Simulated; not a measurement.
## linear In chain: one bond drawn out

Aim: how does the conductance of a linear In chain fall as one bond is opened?

Main program and level: unnamed code; DFT PBE, plane waves, PAW; relaxation of a chain's period, in the first sound run; inputs show where later runs differ.

## (1) The starting structure

The cell holds 1 atom: 1 In. Cell: a = 7.500 Å, b = 7.500 Å, c = 2.641 Å, α = 90.0°, β = 90.0°, γ = 90.0°. Vacuum lies along a and b. The structure's axis is c.

## (2) Relaxation of atoms and period

Band widths follow the bond lengths, so the chain is relaxed first. The atoms and the third cell vector are free; the box across stays fixed as vacuum. Moments are seeded so that a magnetic state can form if it lies lower. A Fermi-Dirac smearing is set since the result may be a metal. The pressure printed is a third of the stress's trace over the whole box, vacuum included; only the stress along the axis is relaxed.

The input, input.yaml:

```yaml
crystal:
  lattice:
    - [7.5, 0.0, 0.0]
    - [0.0, 7.5, 0.0]
    - [0.0, 0.0, 2.6412]
  atoms:
    - { symbol: In, position: [0.5, 0.5, 0.0], spin: 0.5 }
magnetization:
  spin_polarized: true
kpoints:
  mp_grid: { grid: [1, 1, 31] }
scf:
  occupations: { method: fermi_dirac, width: 0.05 }
hamiltonian:
  xc: pbe
relax:
  cell: { fix: [a, b, alpha, beta, gamma] }
  max_steps: 60
```

Launch:

```console
> dft run input.yaml --threads 4 --pin off --max-ram 8192MiB --backend cpu --events-out ev --progress --plain --runs-dir out
```

Numbers of over 12 decimals in the logs are rounded to 6 here.

The log of the run:

```text
Engine: dft, aarch64-unknown-linux-gnu
Pseudopotentials: kind: paw
Pseudopotential: In, paw, valence charge 13, recommended cutoff 420 eV (normal), In.paw
Functional definition: PBE
  parameter kappa = 0.804
  parameter beta = 0.066725
  exchange = pbe_x(kappa = kappa, mu = beta*pi^2/3)
  correlation = pbe_c(beta = beta)
Crystal: 1 atoms, lattice volume = 148.567 Å³
Basis set: ecut = 420 eV, 2929 PW (Γ), exchange–correlation on 108×108×36 points (8 copies of the dense FFT grid, shifted against one another)
Bands: 11, of which v1, the nominal top of the filled ones, is band 7 counted from 1 (6 counted from 0)
Symmetry: 16 space group operations
Space group: P4/mmm (ITA 123), of the structure as read, at distance tolerance 5.3e-5 Å
Magnetic group: BNS 123.339 (UNI 999), of the structure as read, at distance tolerance 5.3e-5 Å
k-points: 16 of 31
Non-local potential: In, projectors of the file, l = 0: 2, l = 1: 2, l = 2: 2, l = 3: 2
PAW form: soft (Blöchl's): semilocal exchange-correlation on the pseudo side does not see the compensation charge
PAW one-centre angular grid: In, 590 points (default); XC on 64 Gauss nodes
Initial density: superposition of atomic densities (neutral atoms: chi_scale 0, normalization atom)
Starting moments: Σ|m| = 0.5 μB on 1 of 1 site
Initial wavefunctions: pseudopotential atomic-orbital guess
Functional: x = pbe(κ = 0.804, μ = 0.219515), c = pbe(β = 0.066725)
iter 1 solved again at ethr=1.43e-3 eV; its pass at ethr=3.10e-3 eV (dr2=1.86e-1 eV) is discarded
SCF iter   1: F=—  HF=-5596.550849 eV  |F-HF|=—  |Δ(HF+E_count)|=         —  Δρ=1.19e-2 (↑1.19e-2 ↓1.04e-2)  dr2=1.89e-1  dr2_m=1.41e-1  M=0.083 μB ∫|m|=0.083 μB  β_m=0.30  ethr=1.43e-3  ⟨swp⟩=1.0  Hψ=2921  notcnv=0
preconditioner: auto → LDOS  [metal: Δε(μ)=0.072 eV  Ē_g=16.227 eV  σ=0.050 eV  W_gap=0.33  n_scr=12 (ndim 8)  ℏωp=11.0 eV  f_vac=0.601  D(μ)=1.51/eV (n_scr^D=8)]
spin=Collinear: LDOS preconditioning applied to the charge; magnetization (m = ρ↑ − ρ↓) channel mixes plain (no charge-response kernel on spin).
SCF iter   2: F=—  HF=-5596.533654 eV  |F-HF|=—  |Δ(HF+E_count)|=   1.72e-2  Δρ=7.96e-3 (↑7.96e-3 ↓7.76e-3)  dr2=9.62e-2  dr2_m=7.08e-2  M=0.070 μB ∫|m|=0.070 μB  β_m=0.30  ethr=1.43e-3  ⟨swp⟩=1.9  Hψ=430  notcnv=0
SCF iter   3: F=—  HF=-5596.512894 eV  |F-HF|=—  |Δ(HF+E_count)|=   2.08e-2  Δρ=5.91e-3 (↑4.49e-3 ↓5.91e-3)  dr2=1.06e-2  dr2_m=3.56e-2  M=0.060 μB ∫|m|=0.060 μB  β_m=0.30  ethr=7.40e-4  ⟨swp⟩=2.7  Hψ=712  notcnv=0
SCF iter   4: F=—  HF=-5596.518911 eV  |F-HF|=—  |Δ(HF+E_count)|=   6.02e-3  Δρ=3.93e-3 (↑3.93e-3 ↓3.39e-3)  dr2=2.87e-3  dr2_m=1.79e-2  M=0.052 μB ∫|m|=0.052 μB  β_m=0.30  ethr=8.12e-5  ⟨swp⟩=2.0  Hψ=705  notcnv=0
SCF iter   5: F=—  HF=-5596.520763 eV  |F-HF|=—  |Δ(HF+E_count)|=   1.85e-3  Δρ=2.71e-3 (↑2.71e-3 ↓2.48e-3)  dr2=9.77e-4  dr2_m=9.04e-3  M=0.045 μB ∫|m|=0.045 μB  β_m=0.30  ethr=2.21e-5  ⟨swp⟩=2.9  Hψ=591  notcnv=0
SCF iter   6: F=—  HF=-5596.522011 eV  |F-HF|=—  |Δ(HF+E_count)|=   1.25e-3  Δρ=1.84e-3 (↑1.84e-3 ↓1.83e-3)  dr2=5.06e-5  dr2_m=4.56e-3  M=0.039 μB ∫|m|=0.039 μB  β_m=0.30  ethr=7.52e-6  ⟨swp⟩=2.4  Hψ=599  notcnv=0
SCF iter   7: F=—  HF=-5596.522606 eV  |F-HF|=—  |Δ(HF+E_count)|=   5.95e-4  Δρ=1.30e-3 (↑1.30e-3 ↓1.30e-3)  dr2=1.87e-5  dr2_m=2.30e-3  M=0.034 μB ∫|m|=0.035 μB  β_m=0.30  ethr=3.89e-7  ⟨swp⟩=1.7  Hψ=421  notcnv=0
Mixer restart at iter 7: flushing history
spin-set hold released at iteration 7 (site moments contracting): the magnetisation degrees of freedom join the quasi-Newton model from the next iteration; the mixer history was flushed
SCF iter   8: F=—  HF=-5596.522915 eV  |F-HF|=—  |Δ(HF+E_count)|=   3.09e-4  Δρ=9.28e-4 (↑9.28e-4 ↓9.26e-4)  dr2=1.11e-5  dr2_m=1.17e-3  M=0.030 μB ∫|m|=0.030 μB  β_m=0.65  ethr=1.44e-7  ⟨swp⟩=1.3  Hψ=372  notcnv=0
SCF iter   9: F=—  HF=-5596.523336 eV  |F-HF|=—  |Δ(HF+E_count)|=   4.20e-4  Δρ=6.13e-5 (↑5.54e-5 ↓6.13e-5)  dr2=5.36e-7  dr2_m=4.58e-6  M=0.015 μB ∫|m|=0.016 μB  β_m=0.82  ethr=8.54e-8  ⟨swp⟩=2.5  Hψ=676  notcnv=0
SCF iter  10: F=—  HF=-5596.523368 eV  |F-HF|=—  |Δ(HF+E_count)|=   3.24e-5  Δρ=4.13e-5 (↑3.81e-5 ↓4.13e-5)  dr2=1.28e-7  dr2_m=2.14e-6  M=0.010 μB ∫|m|=0.011 μB  β_m=0.91  ethr=4.13e-9  ⟨swp⟩=2.6  Hψ=598  notcnv=0
SCF iter  11: F=—  HF=-5596.523395 eV  |F-HF|=—  |Δ(HF+E_count)|=   2.68e-5  Δρ=5.14e-6 (↑5.14e-6 ↓4.12e-6)  dr2=4.36e-8  dr2_m=1.63e-8  M=0.001 μB ∫|m|=0.001 μB  β_m=0.96  ethr=7.69e-10  ⟨swp⟩=5.8  Hψ=1253  notcnv=0
SCF iter  12: F=—  HF=-5596.523395 eV  |F-HF|=—  |Δ(HF+E_count)|=   2.28e-7  Δρ=2.53e-6 (↑2.53e-6 ↓2.48e-6)  dr2=3.10e-8  dr2_m=9.19e-10  M=0.000 μB ∫|m|=0.000 μB  β_m=0.82  ethr=3.35e-10  ⟨swp⟩=4.0  Hψ=1042  notcnv=0
SCF iter  13: F=—  HF=-5596.523395 eV  |F-HF|=—  |Δ(HF+E_count)|=  2.43e-10  Δρ=5.69e-7 (↑5.69e-7 ↓3.07e-7)  dr2=1.51e-9  dr2_m=1.30e-10  M=0.000 μB ∫|m|=0.000 μB  β_m=0.91  ethr=2.38e-10  ⟨swp⟩=3.8  Hψ=941  notcnv=0
SCF iter  14: F=-5596.523395 eV  HF=-5596.523395 eV  |F-HF|=2.46e-11  |Δ(HF+E_count)|=   2.28e-9  Δρ=8.34e-8 (↑8.34e-8 ↓6.35e-8)  dr2=7.84e-11  dr2_m=1.45e-12  M=0.000 μB ∫|m|=0.000 μB  ethr=1.16e-11  ⟨swp⟩=3.0  Hψ=813  notcnv=0
WARN: the starting moments were not kept: the SCF closed with an absolute magnetisation of 4.6e-6 μB, where they sum to 0.5 μB in size (1 site). That is at most 0.1 of that sum. Measured as dr2_m measures the in/out step, that magnetisation stands 1.1e-12 eV from none, at or under the dr2_threshold of 1.0e-7 eV: it is no larger than a step whose dr2_m would equal this threshold. The system may hold no moment; this SC [...]
SCF 1 converged in 14 iterations: F = -5596.523395 eV  dr2 = 7.84e-11
  greatest PAW one-centre occupation: 0.982 electrons in one spin orbital (limit 2), on the In atom at site 0 (counted from 0), in its partial waves of l = 2
relax step   1: F+E_penalty+E_count = -5596.52339507 eV  Δ(F+E_penalty+E_count) = +0.000e0 eV  max|allowed force component| = 0.000e0 eV/Å  Δτ_max = 0.0000 Å  P = +0.879 GPa  Ω = 148.567 Å³  fix = [a, b, alpha, beta, gamma]  reactions: a +0.205, b +0.205 GPa  (14 SCF iters, dr2 threshold 1.00e-7 eV, accepted)
Crystal: 1 atoms, lattice volume = 154.362 Å³
Basis set: ecut = 420 eV, 3073 PW (Γ), exchange–correlation on 108×108×36 points (8 copies of the dense FFT grid, shifted against one another)
Initial density: handed on by an earlier stage of this run
Starting moments: Σ|m| = 0.5 μB on 1 of 1 site; this step starts from the density that it was given
Initial wavefunctions: those handed on with the density
[...]
SCF iter   9: F=-5596.611584 eV  HF=-5596.611584 eV  |F-HF|=9.50e-10  |Δ(HF+E_count)|=   2.48e-9  Δρ=3.61e-7 (↑3.61e-7 ↓3.58e-7)  dr2=3.46e-13  dr2_m=1.90e-10  M=-0.004 μB ∫|m|=0.004 μB  β_m=0.99  ethr=1.00e-12  ⟨swp⟩=1.0  Hψ=1050  notcnv=0
iter 10 did not close the SCF: its close was put off for a magnetic moment that had not settled (scf_convergence_deferred on its scf_iter line)
SCF iter  10: F=-5596.611584 eV  HF=-5596.611584 eV  |F-HF|=8.87e-10  |Δ(HF+E_count)|=   4.55e-9  Δρ=3.48e-7 (↑3.48e-7 ↓3.48e-7)  dr2=4.36e-13  dr2_m=1.78e-10  M=-0.004 μB ∫|m|=0.004 μB  β_m=1.00  ethr=1.00e-12  ⟨swp⟩=1.0  Hψ=1087  notcnv=0
SCF iter  11: F=-5596.611584 eV  HF=-5596.611584 eV  |F-HF|=6.64e-11  |Δ(HF+E_count)|=   5.92e-8  Δρ=9.56e-8 (↑9.56e-8 ↓8.40e-8)  dr2=8.37e-12  dr2_m=9.81e-12  M=-0.001 μB ∫|m|=0.001 μB  ethr=1.00e-12  ⟨swp⟩=1.0  Hψ=1334  notcnv=0
the starting moments were not kept: the SCF closed with an absolute magnetisation of 1.0e-3 μB, where they sum to 0.5 μB in size (1 site). That is at most 0.1 of that sum. Measured as dr2_m measures the in/out step, that magnetisation stands 4.7e-8 eV from none, at or under the dr2_threshold of 1.0e-7 eV: it is no larger than a step whose dr2_m would equal this threshold.
SCF 3 converged in 11 iterations: F = -5596.611584 eV  dr2 = 8.37e-12
relax step   3: F+E_penalty+E_count = -5596.61158437 eV  Δ(F+E_penalty+E_count) = -3.801e-2 eV  max|allowed force component| = 0.000e0 eV/Å  Δτ_max = 0.0000 Å  P = +0.231 GPa  Ω = 160.757 Å³  energy of the carried Pulay correction = -7.615e-4 eV  fix = [a, b, alpha, beta, gamma]  reactions: a +0.169, b +0.169 GPa  (11 SCF iters, dr2 threshold 1.00e-7 eV, accepted)
[...]
relax step   4: F+E_penalty+E_count = -5596.61289766 eV  Δ(F+E_penalty+E_count) = -1.313e-3 eV  max|allowed force component| = 0.000e0 eV/Å  Δτ_max = 0.0000 Å  P = +0.059 GPa  Ω = 163.556 Å³  energy of the carried Pulay correction = -9.270e-4 eV  fix = [a, b, alpha, beta, gamma]  reactions: a +0.168, b +0.168 GPa  (11 SCF iters, dr2 threshold 1.00e-7 eV, accepted)
[...]
relax step   5: F+E_penalty+E_count = -5596.61343924 eV  Δ(F+E_penalty+E_count) = -5.416e-4 eV  max|allowed force component| = 0.000e0 eV/Å  Δτ_max = 0.0000 Å  P = +0.106 GPa  Ω = 162.690 Å³  energy of the carried Pulay correction = -8.762e-4 eV  fix = [a, b, alpha, beta, gamma]  reactions: a +0.168, b +0.168 GPa  (6 SCF iters, dr2 threshold 6.35e-8 eV, accepted)
Basis set: ecut = 420 eV, 3185 PW (Γ), exchange–correlation on 108×108×40 points (8 copies of the dense FFT grid, shifted against one another)
Initial wavefunctions: pseudopotential atomic-orbital guess (no wavefunctions were taken with the density)
iter 1 solved again at ethr=3.87e-7 eV; its pass at ethr=3.10e-3 eV (dr2=5.03e-5 eV) is discarded
SCF iter   1: F=—  HF=-5596.613848 eV  |F-HF|=—  |Δ(HF+E_count)|=         —  Δρ=2.45e-5 (↑2.45e-5 ↓2.45e-5)  dr2=7.29e-7  dr2_m=2.80e-12  M=0.000 μB ∫|m|=0.000 μB  β_m=0.30  ethr=3.87e-7  ⟨swp⟩=2.8  Hψ=3196  notcnv=0
preconditioner: auto → LDOS  [metal: Δε(μ)=0.107 eV  Ē_g=15.656 eV  σ=0.050 eV  W_gap=0.41  n_scr=12 (ndim 8)  ℏωp=10.5 eV  f_vac=0.627  D(μ)=2.26/eV (n_scr^D=8)]
spin=Collinear: LDOS preconditioning applied to the charge; magnetization (m = ρ↑ − ρ↓) channel mixes plain (no charge-response kernel on spin).
SCF iter   2: F=—  HF=-5596.613848 eV  |F-HF|=—  |Δ(HF+E_count)|=   1.02e-7  Δρ=1.58e-5 (↑1.58e-5 ↓1.58e-5)  dr2=2.64e-7  dr2_m=2.15e-12  M=0.000 μB ∫|m|=0.000 μB  β_m=0.50  ethr=5.61e-9  ⟨swp⟩=2.1  Hψ=558  notcnv=0
SCF iter   3: F=—  HF=-5596.613857 eV  |F-HF|=—  |Δ(HF+E_count)|=   8.61e-6  Δρ=3.55e-6 (↑3.54e-6 ↓3.55e-6)  dr2=1.23e-8  dr2_m=1.38e-12  M=0.000 μB ∫|m|=0.000 μB  β_m=0.59  ethr=2.03e-9  ⟨swp⟩=2.1  Hψ=574  notcnv=0
SCF iter   4: F=—  HF=-5596.613857 eV  |F-HF|=—  |Δ(HF+E_count)|=   2.10e-7  Δρ=3.32e-7 (↑3.31e-7 ↓3.32e-7)  dr2=2.34e-10  dr2_m=1.30e-12  M=0.000 μB ∫|m|=0.000 μB  β_m=0.77  ethr=9.44e-11  ⟨swp⟩=2.0  Hψ=570  notcnv=0
SCF iter   5: F=—  HF=-5596.613859 eV  |F-HF|=—  |Δ(HF+E_count)|=   2.40e-6  Δρ=7.55e-8 (↑7.55e-8 ↓6.02e-8)  dr2=8.55e-11  dr2_m=1.27e-12  M=0.000 μB ∫|m|=0.000 μB  β_m=0.89  ethr=1.80e-12  ⟨swp⟩=3.4  Hψ=656  notcnv=0
SCF iter   6: F=—  HF=-5596.613859 eV  |F-HF|=—  |Δ(HF+E_count)|=  8.95e-10  Δρ=5.03e-8 (↑5.03e-8 ↓2.91e-8)  dr2=3.44e-11  dr2_m=1.28e-12  M=0.000 μB ∫|m|=0.000 μB  β_m=0.94  ethr=1.00e-12  ⟨swp⟩=2.0  Hψ=412  notcnv=0
SCF iter   7: F=-5596.613859 eV  HF=-5596.613859 eV  |F-HF|=6.37e-12  |Δ(HF+E_count)|=  1.70e-10  Δρ=3.57e-8 (↑3.57e-8 ↓2.67e-8)  dr2=3.44e-12  dr2_m=1.33e-12  M=0.000 μB ∫|m|=0.000 μB  ethr=1.00e-12  ⟨swp⟩=3.5  Hψ=1333  notcnv=0
the starting moments were not kept: the SCF closed with an absolute magnetisation of 4.8e-4 μB, where they sum to 0.5 μB in size (1 site). That is at most 0.1 of that sum.
SCF 6 converged in 7 iterations: F = -5596.613859 eV  dr2 = 3.44e-12
relax step   6: F+E_penalty+E_count = -5596.61385917 eV  Δ(F+E_penalty+E_count) = -4.199e-4 eV  max|allowed force component| = 0.000e0 eV/Å  Δτ_max = 0.0000 Å  P = +0.104 GPa  Ω = 162.690 Å³  fix = [a, b, alpha, beta, gamma]  reactions: a +0.167, b +0.167 GPa  stress off target by 2.34e-2 GPa on what of the cell is left free  SCF on the basis re-selected at this cell (its energy is not comparable with the rows above)  (7 SCF iters)
basis re-selected at this cell: Δ(F+E_penalty+E_count) = -4.199e-4 eV, ΔP = -0.003 GPa vs the last step (what re-selecting the basis moved, of the pressure what is left beyond the Pulay correction that the steps carried, after the strain that the cell walked since its last selection, with what the two solves' SCF thresholds leave and, on support functions, any second-order correction that the steps lacked; it is no measure of the basis error at this ecutwfc). The dense FFT grid was sized anew with the basis: this SCF ran on 54×54×20 points, the steps before it on 54×54×18, so part of this shift can come from that change (see relax.cell in the input reference). [rest of the remark cut]
SCF converged after 7 iterations
Magnetization: 0.0005 μB (6.5002 up, 6.4998 down)
Absolute magnetization: 0.0005 μB (∫|ρ↑−ρ↓|, with the PAW one-centre terms)
Spin contamination: 0.0000 ħ² per cell (⟨S²⟩ above its minimum at these occupations)
Per-site moments (μB) at R_I (Å): [(0.000100827, 1.193062)]
Free energy (F): -5596.613859 eV
Harris-Foulkes:  -5596.613859 eV  (|F-HF|=6.37e-12)
Internal energy: -5596.595182 eV  (E = F + TS)
E sigma→0 (E₀):  -5596.604521 eV
Entropy (-TS):   -0.018677 eV (-18.677 meV/atom)
Fermi energy:    -1.149512 eV
--- Per-component energies (eV) ---
  E_band       = -173.940003
  E_kinetic    = 239.867277
  E_local      = -2491.471922  (includes V_loc(G=0)·N_el)
  E_nonlocal   = 365.517715
  E_hartree    = 1053.626966
  E_xc         = -214.760056
  E_vxc        = -98.067689  (∫ρ·V_xc dr)
  E_paw        = -4150.887999  (= ΣΔE_a)
  E_vpaw       = -297.039237  (= ΣTr[D̂ρ^β])
  E_aug_tail   = 0.000026  (compensation charges beyond the density's cutoff)
  E_ewald      = -398.487189
  E_smearing   = -0.018677  (= −TS)
  E_closure    = 0.000000  (closes the sum)
  Σ components = -5596.613859   (vs F -5596.613859, Δ=0.00e0)
--- Forces (eV/Å), atoms counted from 1 ---
  atom   1  In     0.00000000     0.00000000     0.00000000
  max |Σ_I F_I| component: 0.00e0 eV/Å
--- Stress (GPa, compression-positive) ---
        0.166979       0.000000       0.000000
        0.000000       0.166979       0.000000
        0.000000       0.000000      -0.023358
  P = ⅓ Tr σ = 0.1035 GPa (1.035 kbar)
--- Relaxed structure (5 steps of the walk, 5 accepted, 1 SCFs on fresh bases) ---
  F+E_penalty+E_count = -5596.61385917 eV   max|allowed force component| = 0.000e0 eV/Å   (the final SCF, on the basis selected at the relaxed cell)
  cell:  # Å, volume = 162.6903 Å³
    - [7.5, 0.0, 0.0]
    - [0.0, 7.5, 0.0]
    - [0.0, 0.0, 2.892272]
  atoms:
    - { symbol: In, position: [0.5, 0.5, 0.0] }
```

Run time: 7.9 s. Hardware: 4 threads of Arm Neoverse V2, shared host; peak memory 0.41 GiB; 29 s of CPU time.

The steps of the relaxation:

| step | energy less that of the first step (eV) | largest force component (eV/Å) | pressure (GPa) | volume (Å³) |
| --- | --- | --- | --- | --- |
| 1 | 0.0000 | 0.0000 | 0.88 | 148.57 |
| 2 | -0.0502 | 0.0000 | 0.51 | 154.36 |
| 3 | -0.0882 | 0.0000 | 0.23 | 160.76 |
| 4 | -0.0895 | 0.0000 | 0.06 | 163.56 |
| 5 | -0.0900 | 0.0000 | 0.11 | 162.69 |
| 6* | -0.0905 | 0.0000 | 0.10 | 162.69 |

Relaxation steps marked * repeat the geometry before them on a plane-wave basis chosen anew for their cell, so energy and pressure can jump there.

| cell as run | before | after | change |
| --- | --- | --- | --- |
| c (Å) | 2.641 | 2.892 | +9.5 % |

Final coordinates:

```xyz
1
Lattice="7.5000 0.0000 0.0000 0.0000 7.5000 0.0000 0.0000 0.0000 2.8923" Properties=species:S:1:pos:R:3
In    3.7500    3.7500    0.0000
```

This step gave:

- energy at zero smearing: -5596.6045 eV
- cell length along the wire: 2.892 Å

The cell's length comes to 2.892 Å with no moment.

[end of part 1 of 4]

[Logs are printed without paths, hosts, clocks, repeated set-up lines and the standing remarks that a program may print on its own settings, such as how far it seeks lower states.]

[Hosts, paths, dates, database ids (printed as entryN), source tags and the programs' standing remarks are cut or masked in the printed files.]
